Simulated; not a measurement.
# The stack of Ti2CO2 MXene under 1T-CrSSe, shifted by two thirds of the diagonal under a gate, part 2 of 3

Wanted: Fermi level and gate voltage of the stack of Ti2CO2 MXene under 1T-CrSSe, shifted by two thirds of the diagonal as it is charged.

Plane-wave DFT, PBEsol-D3(BJ), built-in PAW.

So far. Step 2 (Relaxing the slab): The lattice constant a goes from 3.113 to 2.992 Å.

### Step 3. Gated layer, added electrons 0, start network

The slab is cut off from its images along the normal. A charged sheet stands for each gate, the layer takes the opposite charge, and a barrier ahead of the sheet keeps electrons from leaking to it. The uncharged case sets the zero; a dense mesh is needed because few carriers fill a small part of the zone.

The cell differs from the one that the last finished run ended in (c 52.592 → 51.054 Å).

input.yaml

```yaml
crystal:
  lattice:
    - [2.9921023961, 0.0, 0.0]
    - [-1.4960511981, 2.5912366858, 0.0]
    - [0.0, 0.0, 51.0535965667]
  atoms:
    - { symbol: O, position: [0.3333333333, 0.6666666667, 0.3995800761] }
    - { symbol: Ti, position: [0.6666666667, 0.3333333333, 0.4173529835] }
    - { symbol: C, position: [0.0, 0.0, 0.442696995] }
    - { symbol: Ti, position: [0.3333333333, 0.6666666667, 0.4677132099] }
    - { symbol: O, position: [0.6666666667, 0.3333333333, 0.4858795491] }
    - { symbol: Se, position: [0.3333333333, 0.6666666667, 0.5393613403] }
    - { symbol: Cr, position: [0.6666666667, 0.3333333333, 0.5722425377] }
    - { symbol: S, position: [0.0, 0.0, 0.6004199239] }
  periodic: [true, true, false]
  symmetry: { detect: true }
kpoints:
  mp_grid: { grid: [42, 42, 1] }
  band_path:
    path: [[0, 0, 0], [0.5, 0, 0], [0.33333333, 0.33333333, 0], [0, 0, 0]]
    npoints: 16
hamiltonian:
  xc: pbesol
  dispersion: d3bj
scf:
  occupations: { method: fermi_dirac, width: 0.05 }
  convergence: { dr2_threshold: 1.0e-10 }
output:
  forces: true
  eigenvalues: true
  dos: { projected: true, e_range: [-3, 3], de: 0.01 }
  write_potential: true
  write_density: true
  volumetric_format: npy
  elf: true
external_charges:
  - { charge: 0, barrier: 10, axis: 3, height: 35.154, sigma: 0.25 }
```

Run with:

```sh
$ dft run input.yaml --threads 4 --pin off --max-ram 12288MiB --backend cpu --events-out ev --progress --plain --runs-dir out
```

Numbers of over 12 decimals in the logs are rounded to 6 here.

The program printed:

```text
[...]
Crystal: 8 atoms, lattice volume = 395.831 Å³
Basis set: ecut = 420 eV, 7527 PW (Γ), exchange–correlation on 40×40×720 points (8 copies of the dense FFT grid, shifted against one another)
Bands: 46, of which v1, the nominal top of the filled ones, is band 38 counted from 1 (37 counted from 0)
Symmetry: 6 space group operations
[...]
k-points: 169 of 1764 (time reversal used)
[...]
SCF iter   1: F=—  HF=-15983.462890 eV  |F-HF|=—  |Δ(HF+E_count)|=         —  Δρ=6.64e-3  dr2=9.64e-1  ethr=1.77e-3  ⟨swp⟩=10.7  Hψ=49467  notcnv=0
[...]
SCF iter  16: F=-15983.378643 eV  HF=-15983.378643 eV  |F-HF|=5.82e-11  |Δ(HF+E_count)|=  2.15e-10  Δρ=3.33e-8  dr2=5.65e-12  ethr=1.00e-12  ⟨swp⟩=18.8  Hψ=63323  notcnv=0
SCF 1 converged in 16 iterations: F = -15983.378643 eV  dr2 = 5.65e-12
[...]
NSCF: frozen V_eff on 49 k-points
[...]
SCF converged after 16 iterations
Free energy (F): -15983.378643 eV
[...]
Internal energy: -15983.365200 eV  (E = F + TS)
E sigma→0 (E₀):  -15983.371922 eV
Entropy (-TS):   -0.013443 eV (-1.680 meV/atom)
Fermi energy:    -5.447704 eV
[...]
--- Forces (eV/Å), atoms and charges each counted from 1 ---
  atom   1  O      0.00000000    -0.00000000     0.00385411
  atom   2  Ti     0.00000000    -0.00000000    -0.00535202
  atom   3  C      0.00000000     0.00000000     0.00055462
  atom   4  Ti    -0.00000000     0.00000000     0.00368859
  atom   5  O     -0.00000000     0.00000000    -0.00297570
  atom   6  Se    -0.00000000    -0.00000000     0.00116497
  atom   7  Cr    -0.00000000    -0.00000000    -0.00369594
  atom   8  S      0.00000000     0.00000000     0.00253953
  external charge   1     0.00000000     0.00000000     0.00022246
  max |Σ_I F_I| component, the external charges' with the atoms': 6.28e-7 eV/Å
--- Band table (eV; the first three rows and the last of 169) ---
  k-point 0: bands = [... 34 lower, -6.1443, -6.1443, -5.7179, -5.7179, -5.0182, -5.0182, -4.1230, -4.1230, ... 4 higher]
  k-point 1: bands = [... 34 lower, -6.1587, -6.1557, -5.8139, -5.7818, -4.9654, -4.9539, -4.2000, -4.1211, ... 4 higher]
  k-point 2: bands = [... 34 lower, -6.1963, -6.1885, -6.0384, -5.9283, -4.8763, -4.8077, -4.2510, -4.1131, ... 4 higher]
  k-point 168: bands = [... 34 lower, -8.8067, -8.6719, -8.5182, -5.3762, -5.1015, -4.9037, -4.4391, -4.0431, ... 4 higher]
```

Wall time 3.1 min (4 threads of Arm Neoverse V1, shared host); peak memory 2.3 GiB; 12 min of CPU time.

This step gave:

- energy at zero smearing: -15983.3719 eV
- potential beyond the upper barrier and gate, less the barrier, from the Fermi level: 5.235 eV

Running mean over a fixed 2.7 Å (it still follows the layers) of the planar mean; beyond a gate it holds the 10 eV model barrier. Table of electron's electrostatic potential energy less the Fermi level by z:

| z (Å) | electron's electrostatic potential energy less the Fermi level (eV) |
| --- | --- |
| 4 | 5.66 |
| 6 | 5.66 |
| 8 | 5.66 |
| 10 | 5.66 |
| 12 | 5.66 |
| 14 | 5.66 |
| 16 | 5.66 |
| 18 | 5.60 |
| 20 | -3.07 |
| 22 | -9.87 |
| 24 | -9.35 |
| 26 | -1.19 |
| 28 | -7.51 |
| 30 | -9.34 |
| 32 | 1.30 |
| 34 | 6.06 |
| 36 | 13.4 |
| 38 | 15.2 |
| 40 | 15.2 |
| 42 | 15.2 |
| 44 | 15.2 |
| 46 | 15.2 |

The density of states has structure finer than the step of the table below, so its rows give means over 0.2 eV, whole bins alone (the curve runs from -3 to 1.99 eV). Peaks (eV: height): -2.86: 11.1, 0.55: 12.2, 0.91: 21.1, 1.48: 13.7, 1.56: 14.5, 1.65: 11.9, 1.71: 15.7.

Table of density of states by energy, zero at the Fermi level; means over each step:

energy (eV), density of states (states/eV a cell) and a bar from the least value:
```
     -2.8        6.1 #################
     -2.6        5.3 ##############
     -2.4        4.9 #############
     -2.2        5.8 ################
     -2.0        3.8 ##########
     -1.8        3.6 #########
     -1.6        2.6 #####
     -1.4        2.1 ####
     -1.2        2.3 ####
     -1.0        2.0 ###
     -0.8        4.6 ############
     -0.6        2.4 #####
     -0.4        1.6 ##
     -0.2        1.0 
      0.0        1.4 #
      0.2        3.7 #########
      0.4        5.9 ################
      0.6        7.0 ####################
      0.8        6.5 ##################
      1.0        4.8 #############
      1.2        2.4 #####
      1.4        7.9 #######################
      1.6        9.8 ##############################
      1.8        5.8 ################
```

Projected DOS per atom over height of the atomic layer and energy from the Fermi level. Layers: O Ti C Ti O Se Cr S from below.

Ten even steps from '0' (0.00 states/eV) to '9' (3.69 states/eV), each cell a mean:
```
03030021
09080021
08080111
01010000
01010291
01020150
03040180
01010150
00010010
00000010
00000020
00000141
00000161
00000020
00100010
00100010
00200010
01310111
11411111
00200222
00200242
00100433
```
Columns: height of the atomic layer (Å) from 20.4 to 30.7 (not evenly spaced); rows upwards: energy from the Fermi level (eV) from -2.98 to 1.97.

The electronic bands at the labelled points (eV, zero at the Fermi level):

| point | band 35 | band 36 | band 37 | band 38 | band 39 | band 40 | band 41 | band 42 |
| --- | --- | --- | --- | --- | --- | --- | --- | --- |
| Γ | -0.70 | -0.70 | -0.27 | -0.27 | 0.43 | 0.43 | 1.32 | 1.32 |
| halfway | -1.71 | -1.68 | -1.14 | -1.13 | 0.28 | 0.49 | 1.20 | 1.31 |
| M | -2.15 | -1.79 | -1.66 | -0.77 | -0.02 | 0.53 | 0.92 | 1.40 |
| halfway | -2.94 | -2.79 | -2.43 | -0.44 | 0.57 | 0.64 | 0.83 | 1.44 |
| K | -3.36 | -3.22 | -3.07 | 0.07 | 0.35 | 0.54 | 1.01 | 1.40 |
| halfway | -2.45 | -1.95 | -1.81 | -0.61 | 0.29 | 0.57 | 0.89 | 1.46 |
| Γ | -0.70 | -0.70 | -0.27 | -0.27 | 0.43 | 0.43 | 1.32 | 1.32 |

Valence density in the ca plane at fractional y = 0.333, with atoms of Ti and O and Cr within 0.2 Å of it. It is the smooth field of the valence electrons, not physical close to the nuclei.

Values in e/Å³, 5 rows by 16 columns, each cell a mean:
```
 0  0  0  0  0  0  0  3  1  0  1  1  0  0  1  3
 0  0  0  0  0  0  1  8  1  0  3  3  0  0  2 14
 0  0  0  0  0  0  0  3  1  0  1  1  0  0  1  3
 0  0  0  0  0  0  0  0  0  0  0  0  0  1  0  0
 0  0  0  0  0  0  0  0  0  0  0  0  0  1  0  0
```
Columns run along c (16.0 Å, from fractional 0.27 to 0.59 of the cell), rows up along a (3.0 Å). Atoms in or near the plane, at fractional coordinates: Ti at (0.42, 0.67), O at (0.49, 0.67), Cr at (0.57, 0.67).

ELF in the ca plane at fractional y = 0.333, with atoms of Ti and O and Cr within 0.2 Å of it. It is the smooth field of the valence electrons, not physical close to the nuclei.

Ten even steps from '0' (0.00) to '9' (0.81), each cell a mean:
```
00000000000000000012213552354113899610256652
00000000000000000000027565122138989940012322
00000000000000000000037136111148849940001223
00000000000000000000026665122127989830123432
00000000000000000012322442465213688510366763
00000000000000000135774114886211133102788876
00000000000000000136886226896322000003899887
00000000000000000025763113786211144102688875
```
Columns run along c (16.0 Å, from fractional 0.25 to 0.57 of the cell), rows up along a (3.0 Å). Atoms in or near the plane, at fractional coordinates: Ti at (0.42, 0.67), O at (0.49, 0.67).

Electrostatic potential energy in the ca plane at fractional y = 0.333, with atoms of Ti and O and Cr within 0.2 Å of it. With pseudopotentials it is smooth inside the atoms' cores, unlike the true potential.

Values in eV, 5 rows by 16 columns, each cell a mean:
```
  0   0   0   0   0   0   0  -8 -34 -17  -6 -14 -17  -1  -5 -11
  0   0   0   0   0   0  -1 -13 -43 -26  -4 -23 -35  -1  -3 -15
  0   0   0   0   0   0   0  -8 -34 -17  -6 -14 -17  -1  -5 -11
  0   0   0   0   0   0   0  -4  -9  -7 -11 -17  -4  -2 -14 -12
  0   0   0   0   0   0   0  -4  -9  -7 -11 -17  -4  -2 -14 -12
```
Columns run along c (16.0 Å, from fractional 0.25 to 0.57 of the cell; values clipped at the 3rd and 97th percentile), rows up along a (3.0 Å). Atoms in or near the plane, at fractional coordinates: Ti at (0.42, 0.67), O at (0.49, 0.67).

There is no gap.

### Step 4. Gated layer, added electrons 1×10¹³ per cm², start atoms

input.yaml, as its differences from that of step 3:

```diff
@@ -16,7 +16,5 @@
   symmetry: { detect: true }
+total_charge: -0.007753
 kpoints:
   mp_grid: { grid: [42, 42, 1] }
-  band_path:
-    path: [[0, 0, 0], [0.5, 0, 0], [0.33333333, 0.33333333, 0], [0, 0, 0]]
-    npoints: 16
 hamiltonian:
@@ -30,3 +28,2 @@
   eigenvalues: true
-  dos: { projected: true, e_range: [-3, 3], de: 0.01 }
   write_potential: true
@@ -34,4 +31,4 @@
   volumetric_format: npy
-  elf: true
 external_charges:
   - { charge: 0, barrier: 10, axis: 3, height: 35.154, sigma: 0.25 }
+  - { charge: 0.007753, axis: 3, height: 36.654, sigma: 0.5 }
```

The program printed:

```text
[...]
Crystal: 8 atoms, lattice volume = 395.831 Å³
Basis set: ecut = 420 eV, 7527 PW (Γ), exchange–correlation on 40×40×720 points (8 copies of the dense FFT grid, shifted against one another)
Bands: 47, of which v1, the nominal top of the filled ones, is band 38 counted from 1 (37 counted from 0)
Symmetry: 6 space group operations
[...]
k-points: 169 of 1764 (time reversal used)
[...]
SCF iter   1: F=—  HF=-15997.227098 eV  |F-HF|=—  |Δ(HF+E_count)|=         —  Δρ=1.23e-1  dr2=4.38e2  ethr=3.10e-3  ⟨swp⟩=12.1  Hψ=51851  notcnv=0
[...]
SCF iter  18: F=-15983.415944 eV  HF=-15983.415944 eV  |F-HF|=4.07e-10  |Δ(HF+E_count)|=   3.36e-9  Δρ=5.91e-8  dr2=1.66e-11  ethr=1.00e-12  ⟨swp⟩=10.0  Hψ=50127  notcnv=0
SCF 1 converged in 18 iterations: F = -15983.415944 eV  dr2 = 1.66e-11
[...]
SCF converged after 18 iterations
Free energy (F): -15983.415944 eV
[...]
Internal energy: -15983.402408 eV  (E = F + TS)
E sigma→0 (E₀):  -15983.409176 eV
Entropy (-TS):   -0.013536 eV (-1.692 meV/atom)
Fermi energy:    -4.998395 eV
[...]
--- Forces (eV/Å), atoms and charges each counted from 1 ---
  atom   1  O      0.00000000    -0.00000000     0.00369295
  atom   2  Ti     0.00000000    -0.00000000    -0.00518447
  atom   3  C      0.00000000    -0.00000000     0.00100161
  atom   4  Ti    -0.00000000     0.00000000     0.00194473
  atom   5  O     -0.00000000     0.00000000    -0.00130724
  atom   6  Se    -0.00000000    -0.00000000    -0.00685801
  atom   7  Cr    -0.00000000     0.00000000     0.00814414
  atom   8  S      0.00000000    -0.00000000    -0.00100776
  external charge   1     0.00000000     0.00000000     0.00027575
  external charge   2     0.00000000     0.00000000    -0.00070121
  max |Σ_I F_I| component, the external charges' with the atoms': 4.88e-7 eV/Å
--- Band table (eV; the first three rows and the last of 169) ---
  k-point 0: bands = [... 34 lower, -5.7020, -5.7020, -5.2687, -5.2687, -4.5690, -4.5690, -3.6739, -3.6739, ... 5 higher]
  k-point 1: bands = [... 34 lower, -5.7167, -5.7134, -5.3648, -5.3326, -4.5162, -4.5047, -3.7508, -3.6719, ... 5 higher]
  k-point 2: bands = [... 34 lower, -5.7555, -5.7463, -5.5893, -5.4791, -4.4271, -4.3585, -3.8020, -3.6640, ... 5 higher]
  k-point 168: bands = [... 34 lower, -8.3615, -8.2232, -8.0698, -4.9346, -4.6618, -4.4616, -3.9899, -3.5949, ... 5 higher]
```

Run time: 3.8 min. Hardware: 4 threads; peak memory 2.3 GiB; 15 min of CPU time.

Numbers from this step:

| Property | Result |
| --- | --- |
| energy at zero smearing | -15983.4092 eV |
| potential beyond the upper barrier and gate, less the barrier, from the Fermi level | 4.337 eV |

Against the uncharged case this takes +0.90 V.

### Step 5. Gated layer, added electrons 2×10¹³ per cm², start atoms

input.yaml, as its differences from that of step 4:

```diff
@@ -16,3 +16,3 @@
   symmetry: { detect: true }
-total_charge: -0.007753
+total_charge: -0.015506
 kpoints:
@@ -33,2 +33,2 @@
   - { charge: 0, barrier: 10, axis: 3, height: 35.154, sigma: 0.25 }
-  - { charge: 0.007753, axis: 3, height: 36.654, sigma: 0.5 }
+  - { charge: 0.015506, axis: 3, height: 36.654, sigma: 0.5 }
```

The program printed:

```text
[...]
Crystal: 8 atoms, lattice volume = 395.831 Å³
Basis set: ecut = 420 eV, 7527 PW (Γ), exchange–correlation on 40×40×720 points (8 copies of the dense FFT grid, shifted against one another)
Bands: 47, of which v1, the nominal top of the filled ones, is band 38 counted from 1 (37 counted from 0)
Symmetry: 6 space group operations
[...]
k-points: 169 of 1764 (time reversal used)
[...]
--- Band table (eV; the first three rows and the last of 169) ---
  k-point 0: bands = [... 34 lower, -5.2618, -5.2618, -4.8216, -4.8216, -4.1219, -4.1219, -3.2268, -3.2268, ... 5 higher]
  k-point 1: bands = [... 34 lower, -5.2766, -5.2732, -4.9176, -4.8855, -4.0690, -4.0575, -3.3038, -3.2249, ... 5 higher]
  k-point 2: bands = [... 34 lower, -5.3165, -5.3061, -5.1422, -5.0320, -3.9799, -3.9114, -3.3550, -3.2169, ... 5 higher]
  k-point 168: bands = [... 34 lower, -7.9182, -7.7765, -7.6234, -4.4950, -4.2241, -4.0216, -3.5427, -3.1488, ... 5 higher]
[key lines of the parts left out:]
SCF converged after 17 iterations
Free energy (F): -15983.446688 eV
Fermi energy:    -4.551143 eV
```

Elapsed: 3.4 min, on 4 threads; peak memory 2.3 GiB.

Against the uncharged case this takes +1.79 V.

### Step 6. Gated layer, added electrons 4×10¹³ per cm², start atoms

input.yaml, as its differences from that of step 5:

```diff
@@ -16,3 +16,3 @@
   symmetry: { detect: true }
-total_charge: -0.015506
+total_charge: -0.031013
 kpoints:
@@ -33,2 +33,2 @@
   - { charge: 0, barrier: 10, axis: 3, height: 35.154, sigma: 0.25 }
-  - { charge: 0.015506, axis: 3, height: 36.654, sigma: 0.5 }
+  - { charge: 0.031013, axis: 3, height: 36.654, sigma: 0.5 }
```

The program printed:

```text
[...]
Crystal: 8 atoms, lattice volume = 395.831 Å³
Basis set: ecut = 420 eV, 7527 PW (Γ), exchange–correlation on 40×40×720 points (8 copies of the dense FFT grid, shifted against one another)
Bands: 47, of which v1, the nominal top of the filled ones, is band 38 counted from 1 (37 counted from 0)
Symmetry: 6 space group operations
[...]
k-points: 169 of 1764 (time reversal used)
[...]
--- Band table (eV; the first three rows and the last of 169) ---
  k-point 0: bands = [... 34 lower, -4.3880, -4.3880, -3.9345, -3.9345, -3.2346, -3.2346, -2.3398, -2.3398, ... 5 higher]
  k-point 1: bands = [... 34 lower, -4.4031, -4.3994, -4.0305, -3.9984, -3.1818, -3.1703, -2.4168, -2.3378, ... 5 higher]
  k-point 2: bands = [... 34 lower, -4.4448, -4.4324, -4.2551, -4.1449, -3.0927, -3.0242, -2.4684, -2.3298, ... 5 higher]
  k-point 168: bands = [... 34 lower, -7.0386, -6.8903, -6.7376, -3.6224, -3.3554, -3.1482, -2.6555, -2.2636, ... 5 higher]
[key lines of the parts left out:]
SCF converged after 17 iterations
Free energy (F): -15983.488649 eV
Fermi energy:    -3.663765 eV
```

The job ended after 3.5 min (4 threads; peak memory 2.3 GiB).

Against the uncharged case this takes +3.57 V.

### Step 7. Gated layer, added electrons 7×10¹³ per cm², start atoms

input.yaml, as its differences from that of step 6:

```diff
@@ -16,3 +16,3 @@
   symmetry: { detect: true }
-total_charge: -0.031013
+total_charge: -0.054273
 kpoints:
@@ -33,2 +33,2 @@
   - { charge: 0, barrier: 10, axis: 3, height: 35.154, sigma: 0.25 }
-  - { charge: 0.031013, axis: 3, height: 36.654, sigma: 0.5 }
+  - { charge: 0.054273, axis: 3, height: 36.654, sigma: 0.5 }
```

The program printed:

```text
[...]
Crystal: 8 atoms, lattice volume = 395.831 Å³
Basis set: ecut = 420 eV, 7527 PW (Γ), exchange–correlation on 40×40×720 points (8 copies of the dense FFT grid, shifted against one another)
Bands: 47, of which v1, the nominal top of the filled ones, is band 38 counted from 1 (37 counted from 0)
Symmetry: 6 space group operations
[...]
k-points: 169 of 1764 (time reversal used)
[...]
--- Band table (eV; the first three rows and the last of 169) ---
  k-point 0: bands = [... 34 lower, -3.0990, -3.0990, -2.6270, -2.6270, -1.9270, -1.9270, -1.0325, -1.0325, ... 5 higher]
  k-point 1: bands = [... 34 lower, -3.1143, -3.1105, -2.7230, -2.6909, -1.8742, -1.8627, -1.1096, -1.0305, ... 5 higher]
  k-point 2: bands = [... 34 lower, -3.1581, -3.1436, -2.9477, -2.8374, -1.7852, -1.7166, -1.1618, -1.0225, ... 5 higher]
  k-point 168: bands = [... 34 lower, -5.7414, -5.5839, -5.4318, -2.3351, -2.0739, -1.8599, -1.3479, -0.9589, ... 5 higher]
[key lines of the parts left out:]
SCF converged after 17 iterations
Free energy (F): -15983.503409 eV
Fermi energy:    -2.355980 eV
```

Elapsed: 3.7 min, on 4 threads; peak memory 2.3 GiB; 15 min of CPU time.

Against the uncharged case this takes +6.18 V.

### Step 8. Gated layer, added electrons 11×10¹³ per cm², start atoms

input.yaml, as its differences from that of step 7:

```diff
@@ -16,3 +16,3 @@
   symmetry: { detect: true }
-total_charge: -0.054273
+total_charge: -0.085286
 kpoints:
@@ -33,2 +33,2 @@
   - { charge: 0, barrier: 10, axis: 3, height: 35.154, sigma: 0.25 }
-  - { charge: 0.054273, axis: 3, height: 36.654, sigma: 0.5 }
+  - { charge: 0.085286, axis: 3, height: 36.654, sigma: 0.5 }
```

The program printed:

```text
[...]
Crystal: 8 atoms, lattice volume = 395.831 Å³
Basis set: ecut = 420 eV, 7527 PW (Γ), exchange–correlation on 40×40×720 points (8 copies of the dense FFT grid, shifted against one another)
Bands: 47, of which v1, the nominal top of the filled ones, is band 38 counted from 1 (37 counted from 0)
Symmetry: 6 space group operations
[...]
k-points: 169 of 1764 (time reversal used)
[...]
--- Band table (eV; the first three rows and the last of 169) ---
  k-point 0: bands = [... 34 lower, -1.4471, -1.4471, -0.9544, -0.9544, -0.2543, -0.2543, 0.6396, 0.6396, ... 5 higher]
  k-point 1: bands = [... 34 lower, -1.4628, -1.4587, -1.0504, -1.0182, -0.2015, -0.1900, 0.5622, 0.6416, ... 5 higher]
  k-point 2: bands = [... 34 lower, -1.5086, -1.4919, -1.2752, -1.1647, -0.1125, -0.0439, 0.5081, 0.6230, ... 5 higher]
  k-point 168: bands = [... 34 lower, -4.0795, -3.9124, -3.7609, -0.6851, -0.4313, -0.2094, 0.3248, 0.7102, ... 5 higher]
[key lines of the parts left out:]
SCF converged after 18 iterations
Free energy (F): -15983.435789 eV
Fermi energy:    -0.683184 eV
```

Wall time 4.2 min (4 threads); peak memory 2.3 GiB.

Against the uncharged case this takes +9.53 V.

(Continued in part 3 of 3.)

[Logs are printed without paths, hosts, clocks, repeated set-up lines and the standing remarks that a program may print on its own settings, such as how far it seeks lower states.]

[Hosts, paths, dates, database ids (printed as entryN), source tags and the programs' standing remarks are cut or masked in the printed files.]

[Maps of the electrostatic potential energy from the program leave out the sawtooth potential of an applied field or a dipole correction, so their vacuum need not be flat; planar profiles and work functions include it.]

[The density of states shown here was stored with 400 of the rows of the run's finer table, so its peaks can read low, often by over a quarter, or be missed, and its means over a window can be off by a tenth or more.]
